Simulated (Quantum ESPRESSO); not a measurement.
## Ag3TeBr (invented, antiperovskite type): deformation potentials from strained cells

Aim: how do the band edges of Ag3TeBr (invented, antiperovskite type) move and split under small strains? The cell was relaxed beforehand at this level; its volume lies 49.0 % under that of the starting entry.

Main program and level: Quantum ESPRESSO 7.5; DFT PBE, scalar-relativistic, plane waves, SSSP efficiency pseudopotentials.

**1. Set-up**

Symmetry: Pm-3m, No. 221, cubic system. Conventional cell: a = 5.370 Å, b = 5.370 Å, c = 5.370 Å, α = 90.00°, β = 90.00°, γ = 90.00°. Nearest to Br lie 12 Ag at 3.80 Å. Nearest to Te lie 6 Ag at 2.68 Å. Ag has 2 Te at 2.68 Å nearest. Farther neighbours and most contacts between anions are not listed.

**2. Ground state**

The self-consistent density of the unstrained cell, on which its band runs build.

scf.in

```
&CONTROL
  calculation = 'scf'
  prefix      = 'x'
  outdir      = './tmp'
  pseudo_dir  = './pseudo'
  tprnfor     = .true.
  tstress     = .true.
/
&SYSTEM
  ibrav       = 0
  nat         = 5
  ntyp        = 3
  ecutwfc     = 45.0
  ecutrho     = 360.0
  occupations = 'smearing'
  smearing    = 'mv'
  degauss     = 0.02
/
&ELECTRONS
  conv_thr         = 1.0d-12
  mixing_beta      = 0.7
  electron_maxstep = 100
/
ATOMIC_SPECIES
 Br     79.9040  Br.upf
 Te    127.6000  Te.upf
 Ag    107.8682  Ag.upf
CELL_PARAMETERS angstrom
     5.369742686    0.000000000    0.000000000
     0.000000000    5.369742686    0.000000000
     0.000000000    0.000000000    5.369742686
ATOMIC_POSITIONS crystal
 Br     0.000000000   0.000000000   0.000000000
 Te     0.500000000   0.500000000   0.500000000
 Ag     0.500000000   0.500000000   0.000000000
 Ag     0.500000000   0.000000000   0.500000000
 Ag     0.000000000   0.500000000   0.500000000
K_POINTS automatic
 6 6 6 0 0 0
```

Launch:

```
OMP_NUM_THREADS=1 mpirun -n 4 pw.x -nk 4 -in scf.in > scf.out
```

The program printed:

```text
Program PWSCF v.7.5

     This program is part of the open-source Quantum ESPRESSO suite
     for quantum simulation of materials; please cite
         "P. Giannozzi et al., J. Phys.:Condens. Matter 21 395502 (2009);
         "P. Giannozzi et al., J. Phys.:Condens. Matter 29 465901 (2017);
         "P. Giannozzi et al., J. Chem. Phys. 152 154105 (2020);
     in publications or presentations arising from this work. More details at

[...]
Computing stress (Cartesian axis) and pressure

          total   stress  (Ry/bohr**3)                   (kbar)     P=       -5.88
  -0.00003999   0.00000000   0.00000000           -5.88        0.00        0.00
   0.00000000  -0.00003999   0.00000000            0.00       -5.88        0.00
   0.00000000   0.00000000  -0.00003999            0.00        0.00       -5.88

     Writing all to output data dir ./tmp/x.save/ :
     XML data file, charge density, pseudopotentials, collected wavefunctions

   JOB DONE.
[key lines of the parts left out:]
!    total energy              =    -935.31032322 Ry
the Fermi energy is     6.6716 ev
convergence has been achieved in  12 iterations
```

The job ended after 55 s (4 MPI ranks of Intel Xeon Platinum 8488C (Sapphire Rapids), shared host; peak memory 0.21 GiB; 3.7 min of CPU time).

Numbers from this step:

* free energy: -12725.5452 eV
* energy per atom: -2545.1090 eV
* volume per atom: 30.97 Å³
* pressure: -0.588 GPa
* gap on the ground-state mesh: 1.271 eV

At this level the gap is 1.27 eV on the k-mesh of the self-consistent run, which can miss the band edges.

**3. Effective masses**

The curvature is taken from levels at small steps around each extremum, in 13 directions and at two step lengths.

bands.in

```
&CONTROL
  verbosity = 'high'
  calculation = 'bands'
  prefix      = 'x'
  outdir      = './tmp'
  pseudo_dir  = './pseudo'
/
&SYSTEM
  nbnd = 46
  ibrav       = 0
  nat         = 5
  ntyp        = 3
  ecutwfc     = 45.0
  ecutrho     = 360.0
  occupations = 'smearing'
  smearing    = 'mv'
  degauss     = 0.02
/
&ELECTRONS
  diago_full_acc = .true.
  diago_thr_init = 1.0d-9
  conv_thr         = 1.0d-12
  mixing_beta      = 0.7
  electron_maxstep = 100
/
ATOMIC_SPECIES
 Br     79.9040  Br.upf
 Te    127.6000  Te.upf
 Ag    107.8682  Ag.upf
CELL_PARAMETERS angstrom
     5.369742686    0.000000000    0.000000000
     0.000000000    5.369742686    0.000000000
     0.000000000    0.000000000    5.369742686
ATOMIC_POSITIONS crystal
 Br     0.000000000   0.000000000   0.000000000
 Te     0.500000000   0.500000000   0.500000000
 Ag     0.500000000   0.500000000   0.000000000
 Ag     0.500000000   0.000000000   0.500000000
 Ag     0.000000000   0.500000000   0.500000000
K_POINTS crystal
 212
   0.000000000  0.000000000  0.000000000 1
   0.006836969  0.000000000  0.000000000 1
   0.000000000  0.006836969  0.000000000 1
   0.000000000  0.000000000  0.006836969 1
   0.004834467  0.004834467  0.000000000 1
   0.004834467 -0.004834467  0.000000000 1
   0.004834467  0.000000000  0.004834467 1
   0.004834467  0.000000000 -0.004834467 1
      [... 204 more points cut here ...]
```

Launch:

```
OMP_NUM_THREADS=1 mpirun -n 4 pw.x -nk 4 -in bands.in > bands.out
```

The program printed:

```text
[banner, memory and clock lines left out]
Program PWSCF v.7.5

     Atomic positions and unit cell read from directory:
     ./tmp/x.save/

     Message from routine setup:
     using ibrav=0 with symmetry is DISCOURAGED, use correct ibrav instead

     G-vector sticks info

     bravais-lattice index     =            0
     lattice parameter (alat)  =      10.1473  a.u.
     unit-cell volume          =    1044.8574 (a.u.)^3
     number of atoms/cell      =            5
     number of atomic types    =            3
     number of electrons       =        70.00
[...]
k = 0.0000 0.0068 0.0000 (  5377 PWs)   bands (ev):

[...]
13.2688  13.2843  13.2844  13.2844  14.5207  14.5233

          k = 0.0000 0.0000 0.0068 (  5377 PWs)   bands (ev):

[...]
13.2688  13.2843  13.2844  13.2844  14.5207  14.5233

     [... levels at further points cut ...]
          k = 0.3512 0.2723 0.2723 (  5328 PWs)   bands (ev):

[...]
2.8801   2.9007   3.0030   3.0192   3.0883   3.8522   4.1535   4.4236
     5.1744   5.4155   5.6372   9.4817   9.5416   9.6716  10.1774  10.4391
    10.5532  13.9566  14.1968  14.7028  15.3679  15.7699

     XML data file, pseudopotentials, collected wavefunctions
```

Wall time 1.8 min (4 MPI ranks); peak memory 0.16 GiB.

This step gave:

```
gap                             : 1.271 eV
least direct gap at the extrema : 1.626 eV
```

Principal masses from central differences at 0.008 and 0.03 1/Å; none where several bands meet, where no mass tensor could be fitted or where the gap at the point is too small for a parabola; 0.04 and 0.08 1/Å away from Γ, extrapolated to zero step, since the plane-wave count jumps with k. Band extrema:

| band | point | k1 | k2 | k3 | valleys in the zone | degeneracy | E - E_VBM (eV) | direct gap there (eV) | m1 (m_e) | m2 (m_e) | m3 (m_e) | DOS mass of one valley (m_e) | conductivity mass (m_e) | non-parabolicity (1/eV) |
| --- | --- | --- | --- | --- | --- | --- | --- | --- | --- | --- | --- | --- | --- | --- |
| conduction | Γ | 0 | 0 | 0 | 1 | 1 | 1.271 | 1.896 | 0.211 | 0.211 | 0.211 | 0.211 | 0.211 | - |
| conduction | M | 0 | -0.5 | -0.5 | 3 | 1 | 1.626 | 1.626 | 0.151 | 0.753 | 0.753 | 0.441 | 0.323 | - |
| valence | M | 0 | -0.5 | -0.5 | 3 | 2 | 0 | 1.626 | - | - | - | - | - | - |
| valence | Γ-R 0.62 | 0.3118 | 0.3118 | 0.3118 | 8 | 1 | -0.1322 | 3.908 | 0.405 | 6.87 | 6.87 | 2.67 | 1.09 | - |

The refined gap is 1.271 eV, within a few meV of the value on the ground-state mesh. Spin–orbit coupling is left out, and with these heavy atoms it can move the edges and change the masses.

**4. Ground state of the strained cell: uniform, +1 %**

Uniform scaling of the cell gives the volume potentials and the stiffness against it.

The cell differs from the one that the last finished run ended in (a 5.370 → 5.423 Å, b 5.370 → 5.423 Å, c 5.370 → 5.423 Å).

scf.in: that of step 2 with these lines changed.

```diff
@@ -19,3 +19,3 @@
 &ELECTRONS
-  conv_thr         = 1.0d-12
+  conv_thr         = 1.0d-10
   mixing_beta      = 0.7
@@ -28,5 +28,5 @@
 CELL_PARAMETERS angstrom
-     5.369742686    0.000000000    0.000000000
-     0.000000000    5.369742686    0.000000000
-     0.000000000    0.000000000    5.369742686
+     5.423440113    0.000000000    0.000000000
+     0.000000000    5.423440113    0.000000000
+     0.000000000    0.000000000    5.423440113
 ATOMIC_POSITIONS crystal
@@ -38,2 +38,2 @@
 K_POINTS automatic
- 6 6 6 0 0 0
+ 4 4 4 0 0 0
```

Launch:

```
OMP_NUM_THREADS=1 mpirun -n 4 pw.x -nk 4 -in scf.in > scf.out
```

The program printed:

```text
[banner, memory and clock lines left out]
Program PWSCF v.7.5

     Message from routine setup:
     using ibrav=0 with symmetry is DISCOURAGED, use correct ibrav instead

     G-vector sticks info

     bravais-lattice index     =            0
     lattice parameter (alat)  =      10.2488  a.u.
     unit-cell volume          =    1076.5176 (a.u.)^3
     number of atoms/cell      =            5
     number of atomic types    =            3
[...]
Total force =     0.000000     Total SCF correction =     0.000000

     Computing stress (Cartesian axis) and pressure

          total   stress  (Ry/bohr**3)                   (kbar)     P=      -14.74
  -0.00010018   0.00000000   0.00000000          -14.74        0.00        0.00
   0.00000000  -0.00010018   0.00000000            0.00      -14.74        0.00
   0.00000000   0.00000000  -0.00010018            0.00        0.00      -14.74

     XML data file, charge density, pseudopotentials, collected wavefunctions
[key lines of the parts left out:]
!    total energy              =    -935.30930547 Ry
the Fermi energy is     6.2487 ev
convergence has been achieved in  11 iterations
```

It took 27 s on 4 MPI ranks; peak memory 0.21 GiB; 1.8 min of CPU time.

A gap read on the k-mesh alone can miss the band edges.

**5. Strained cell: uniform, +1 %**

The levels at the band extrema in this cell.

bands.in

```
&CONTROL
  verbosity = 'high'
  calculation = 'bands'
  prefix      = 'x'
  outdir      = './tmp'
  pseudo_dir  = './pseudo'
/
&SYSTEM
  nbnd = 43
  ibrav       = 0
  nat         = 5
  ntyp        = 3
  ecutwfc     = 45.0
  ecutrho     = 360.0
  occupations = 'smearing'
  smearing    = 'mv'
  degauss     = 0.02
/
&ELECTRONS
  diago_full_acc = .true.
  diago_thr_init = 1.0d-9
  conv_thr         = 1.0d-10
  mixing_beta      = 0.7
  electron_maxstep = 100
/
ATOMIC_SPECIES
 Br     79.9040  Br.upf
 Te    127.6000  Te.upf
 Ag    107.8682  Ag.upf
CELL_PARAMETERS angstrom
     5.423440113    0.000000000    0.000000000
     0.000000000    5.423440113    0.000000000
     0.000000000    0.000000000    5.423440113
ATOMIC_POSITIONS crystal
 Br     0.000000000   0.000000000   0.000000000
 Te     0.500000000   0.500000000   0.500000000
 Ag     0.500000000   0.500000000   0.000000000
 Ag     0.500000000   0.000000000   0.500000000
 Ag     0.000000000   0.500000000   0.500000000
K_POINTS crystal
 7
   0.000000000  0.000000000  0.000000000 1
   0.000000000  0.500000000  0.500000000 1
   0.500000000  0.000000000  0.500000000 1
   0.500000000  0.500000000  0.000000000 1
   0.000000000  0.500000000  0.500000000 1
   0.500000000  0.000000000  0.500000000 1
   0.500000000  0.500000000  0.000000000 1
```

Launch:

```
OMP_NUM_THREADS=1 mpirun -n 4 pw.x -nk 4 -in bands.in > bands.out
```

The program printed:

```text
[banner, memory and clock lines left out]
Program PWSCF v.7.5

     Atomic positions and unit cell read from directory:
     ./tmp/x.save/

     Message from routine setup:
     using ibrav=0 with symmetry is DISCOURAGED, use correct ibrav instead

     G-vector sticks info

     bravais-lattice index     =            0
     lattice parameter (alat)  =      10.2488  a.u.
     unit-cell volume          =    1076.5176 (a.u.)^3
     number of atoms/cell      =            5
     number of atomic types    =            3
     number of electrons       =        70.00
[...]
11.7505  12.6649  12.6649

          k = 0.5000 0.0000 0.5000 (  5472 PWs)   bands (ev):

[...]
11.7505  12.6649  12.6649

          k = 0.5000 0.5000 0.0000 (  5472 PWs)   bands (ev):

[...]
11.7505  12.6649  12.6649

     [... levels at further points cut ...]
          k = 0.5000 0.5000 0.0000 (  5472 PWs)   bands (ev):

[...]
2.5942   2.5942   2.6341   2.6361   2.7313   3.5677   3.5677   4.5200
     4.9979   5.4166   5.4166   7.0237   8.0360  10.5087  10.5087  11.7505
    11.7505  12.6649  12.6649

     XML data file, pseudopotentials, collected wavefunctions
```

Run time: 8.5 s. Hardware: 4 MPI ranks; peak memory 0.17 GiB; 33 s of CPU time.

From the highest filled level of the list; bands 1 to 35 are filled. Levels at the listed points:

| k1 | k2 | k3 | band 33 (eV) | band 34 (eV) | band 35 (eV) | band 36 (eV) | band 37 (eV) | band 38 (eV) |
| --- | --- | --- | --- | --- | --- | --- | --- | --- |
| 0 | 0 | 0 | -0.5688 | -0.5688 | -0.5688 | 1.186 | 1.926 | 1.926 |
| 0 | 0.5 | 0.5 | -0.4187 | 0 | 0 | 1.607 | 2.619 | 5.092 |
| 0.5 | 0 | 0.5 | -0.4187 | 0 | 0 | 1.607 | 2.619 | 5.092 |
| 0.5 | 0.5 | 0 | -0.4187 | 0 | 0 | 1.607 | 2.619 | 5.092 |
| 0 | 0.5 | 0.5 | -0.4187 | 0 | 0 | 1.607 | 2.619 | 5.092 |
| 0.5 | 0 | 0.5 | -0.4187 | 0 | 0 | 1.607 | 2.619 | 5.092 |
| 0.5 | 0.5 | 0 | -0.4187 | 0 | 0 | 1.607 | 2.619 | 5.092 |

**6. Ground state of the strained cell: uniform, -1 %**

The opposite sign, so that central differences cancel the even orders.

The cell differs from the one that the last finished run ended in (a 5.423 → 5.316 Å, b 5.423 → 5.316 Å, c 5.423 → 5.316 Å).

scf.in: that of step 4 with these lines changed.

```diff
@@ -28,5 +28,5 @@
 CELL_PARAMETERS angstrom
-     5.423440113    0.000000000    0.000000000
-     0.000000000    5.423440113    0.000000000
-     0.000000000    0.000000000    5.423440113
+     5.316045259    0.000000000    0.000000000
+     0.000000000    5.316045259    0.000000000
+     0.000000000    0.000000000    5.316045259
 ATOMIC_POSITIONS crystal
```

Launch:

```
OMP_NUM_THREADS=1 mpirun -n 4 pw.x -nk 4 -in scf.in > scf.out
```

The program printed:

```text
[banner, memory and clock lines left out]
Program PWSCF v.7.5

     Message from routine setup:
     using ibrav=0 with symmetry is DISCOURAGED, use correct ibrav instead

     G-vector sticks info

     bravais-lattice index     =            0
     lattice parameter (alat)  =      10.0459  a.u.
     unit-cell volume          =    1013.8241 (a.u.)^3
     number of atoms/cell      =            5
     number of atomic types    =            3
[...]
Total force =     0.000000     Total SCF correction =     0.000000

     Computing stress (Cartesian axis) and pressure

          total   stress  (Ry/bohr**3)                   (kbar)     P=        4.82
   0.00003280   0.00000000   0.00000000            4.82        0.00        0.00
   0.00000000   0.00003280   0.00000000            0.00        4.82        0.00
   0.00000000   0.00000000   0.00003280            0.00        0.00        4.82

     XML data file, charge density, pseudopotentials, collected wavefunctions
[key lines of the parts left out:]
!    total energy              =    -935.30934161 Ry
the Fermi energy is     7.0743 ev
convergence has been achieved in  11 iterations
```

Wall time 33 s (4 MPI ranks); peak memory 0.21 GiB.

The run ends at a pressure of 0.48 GPa.

**7. Strained cell: uniform, -1 %**

bands.in: that of step 5 with these lines changed.

```diff
@@ -30,5 +30,5 @@
 CELL_PARAMETERS angstrom
-     5.423440113    0.000000000    0.000000000
-     0.000000000    5.423440113    0.000000000
-     0.000000000    0.000000000    5.423440113
+     5.316045259    0.000000000    0.000000000
+     0.000000000    5.316045259    0.000000000
+     0.000000000    0.000000000    5.316045259
 ATOMIC_POSITIONS crystal
```

Launch:

```
OMP_NUM_THREADS=1 mpirun -n 4 pw.x -nk 4 -in bands.in > bands.out
```

The program printed:

```text
[banner, memory and clock lines left out]
Program PWSCF v.7.5

     Atomic positions and unit cell read from directory:
     ./tmp/x.save/

     Message from routine setup:
     using ibrav=0 with symmetry is DISCOURAGED, use correct ibrav instead

     G-vector sticks info

     bravais-lattice index     =            0
     lattice parameter (alat)  =      10.0459  a.u.
     unit-cell volume          =    1013.8241 (a.u.)^3
     number of atoms/cell      =            5
     number of atomic types    =            3
     number of electrons       =        70.00
[...]
12.8246  13.6360  13.6360

          k = 0.5000 0.0000 0.5000 (  5216 PWs)   bands (ev):

[...]
12.8246  13.6360  13.6360

          k = 0.5000 0.5000 0.0000 (  5216 PWs)   bands (ev):

[...]
12.8246  13.6360  13.6360

     [... levels at further points cut ...]
          k = 0.5000 0.5000 0.0000 (  5216 PWs)   bands (ev):

[...]
3.2171   3.2171   3.2798   3.2808   3.3900   4.1677   4.1677   5.2672
     5.6532   6.1598   6.1598   7.8089   8.6433  11.2271  11.2271  12.8246
    12.8246  13.6360  13.6360

     XML data file, pseudopotentials, collected wavefunctions
```

The job ended after 9.3 s (4 MPI ranks; peak memory 0.16 GiB).

From the highest filled level of the list; bands 1 to 35 are filled. Levels at the listed points:

| k1 | k2 | k3 | band 33 (eV) | band 34 (eV) | band 35 (eV) | band 36 (eV) | band 37 (eV) | band 38 (eV) |
| --- | --- | --- | --- | --- | --- | --- | --- | --- |
| 0 | 0 | 0 | -0.6886 | -0.6886 | -0.6886 | 1.368 | 1.968 | 1.968 |
| 0 | 0.5 | 0.5 | -0.5067 | 0 | 0 | 1.649 | 2.483 | 5.067 |
| 0.5 | 0 | 0.5 | -0.5067 | 0 | 0 | 1.649 | 2.483 | 5.067 |
| 0.5 | 0.5 | 0 | -0.5067 | 0 | 0 | 1.649 | 2.483 | 5.067 |
| 0 | 0.5 | 0.5 | -0.5067 | 0 | 0 | 1.649 | 2.483 | 5.067 |
| 0.5 | 0 | 0.5 | -0.5067 | 0 | 0 | 1.649 | 2.483 | 5.067 |
| 0.5 | 0.5 | 0 | -0.5067 | 0 | 0 | 1.649 | 2.483 | 5.067 |

**8. Ground state of the strained cell: along z, +1 %**

A stretch along z lowers the symmetry: it can split degenerate edges and shift valleys on the z axis against those on x and y.

The cell differs from the one that the last finished run ended in (a 5.316 → 5.370 Å, b 5.316 → 5.370 Å, c 5.316 → 5.423 Å).

scf.in: that of step 6 with these lines changed.

```diff
@@ -28,5 +28,5 @@
 CELL_PARAMETERS angstrom
-     5.316045259    0.000000000    0.000000000
-     0.000000000    5.316045259    0.000000000
-     0.000000000    0.000000000    5.316045259
+     5.369742686    0.000000000    0.000000000
+     0.000000000    5.369742686    0.000000000
+     0.000000000    0.000000000    5.423440113
 ATOMIC_POSITIONS crystal
```

Launch:

```
OMP_NUM_THREADS=1 mpirun -n 4 pw.x -nk 4 -in scf.in > scf.out
```

The program printed:

```text
[banner, memory and clock lines left out]
Program PWSCF v.7.5

     Message from routine setup:
     using ibrav=0 with symmetry is DISCOURAGED, use correct ibrav instead

     G-vector sticks info

     bravais-lattice index     =            0
     lattice parameter (alat)  =      10.1473  a.u.
     unit-cell volume          =    1055.3060 (a.u.)^3
     number of atoms/cell      =            5
     number of atomic types    =            3
[...]
Total force =     0.000000     Total SCF correction =     0.000000

     Computing stress (Cartesian axis) and pressure

          total   stress  (Ry/bohr**3)                   (kbar)     P=       -8.86
  -0.00004665   0.00000000   0.00000000           -6.86        0.00        0.00
   0.00000000  -0.00004665   0.00000000            0.00       -6.86        0.00
   0.00000000   0.00000000  -0.00008743            0.00        0.00      -12.86

     XML data file, charge density, pseudopotentials, collected wavefunctions
[key lines of the parts left out:]
!    total energy              =    -935.31014369 Ry
the Fermi energy is     6.5150 ev
convergence has been achieved in  12 iterations
```

Wall time 40 s (4 MPI ranks); peak memory 0.22 GiB; 2.7 min of CPU time.

The run ends at a pressure of -0.89 GPa.

[end of part 1 of 2]

[Launcher and loader lines and one remark on files are left out of these logs.]

[Logs are printed without paths, hosts, clocks, repeated set-up lines and the standing remarks that a program may print on its own settings, such as how far it seeks lower states.]

[Hosts, paths, dates, database ids (printed as entryN), source tags and the programs' standing remarks are cut or masked in the printed files.]
